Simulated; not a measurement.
Entries from a set of simulations; values are calculated unless marked as measured.

### Y2SOF2 (built on the sites of a database entry of YSF): the cell at rest

It takes space group P4mm (No. 99, tetragonal). Conventional cell: a = 3.465 Å, b = 3.465 Å, c = 7.101 Å, α = 90.00°, β = 90.00°, γ = 90.00°. Nearest to Y lie 4 F at 2.27 Å and 4 S at 2.70 Å. Nearest to Y lie 4 F at 2.46 Å and 4 O at 2.48 Å and 1 S at 2.74 Å. O has 4 Y at 2.48 Å nearest. S has 5 Y at 2.70 to 2.74 Å nearest. F has 4 Y at 2.27 to 2.46 Å nearest. Farther neighbours and most contacts between anions are not listed.

| Quantity | Value |
| --- | --- |
| method | DFT PBEsol, scalar-relativistic, plane waves, PAW |
| program | unnamed code |
| settings of one run | cutoff 420 eV, 8×8×4 k-mesh, fixed occupations |
| cost | 4 runs, 36 s in all on 8 threads of Arm Neoverse V2, shared host (the runs of this entry) |
| notes | The structure was built from a prototype and need not be the compound’s stable phase. The starting cell was built on a prototype and not taken from a measurement, so the phase need not exist. |
| space group after relaxation (within 0.01 Å) | P4mm |
| lattice constant a | 3.465 Å |
| lattice constant b | 3.465 Å |
| lattice constant c | 7.101 Å |
| volume per atom | 14.2 Å³ |
| gap on the k-mesh | 1.84 eV |

The largest force component left is 0.096 meV/Å and the pressure is 0.001 GPa, within the tolerances set. The cell now holds 14.21 Å³/atom. The relaxation keeps the symmetry of its start, so it says nothing on stability against lower symmetry.

[Hosts, paths, dates, database ids (printed as entryN), source tags and the programs' standing remarks are cut or masked in the printed files.]
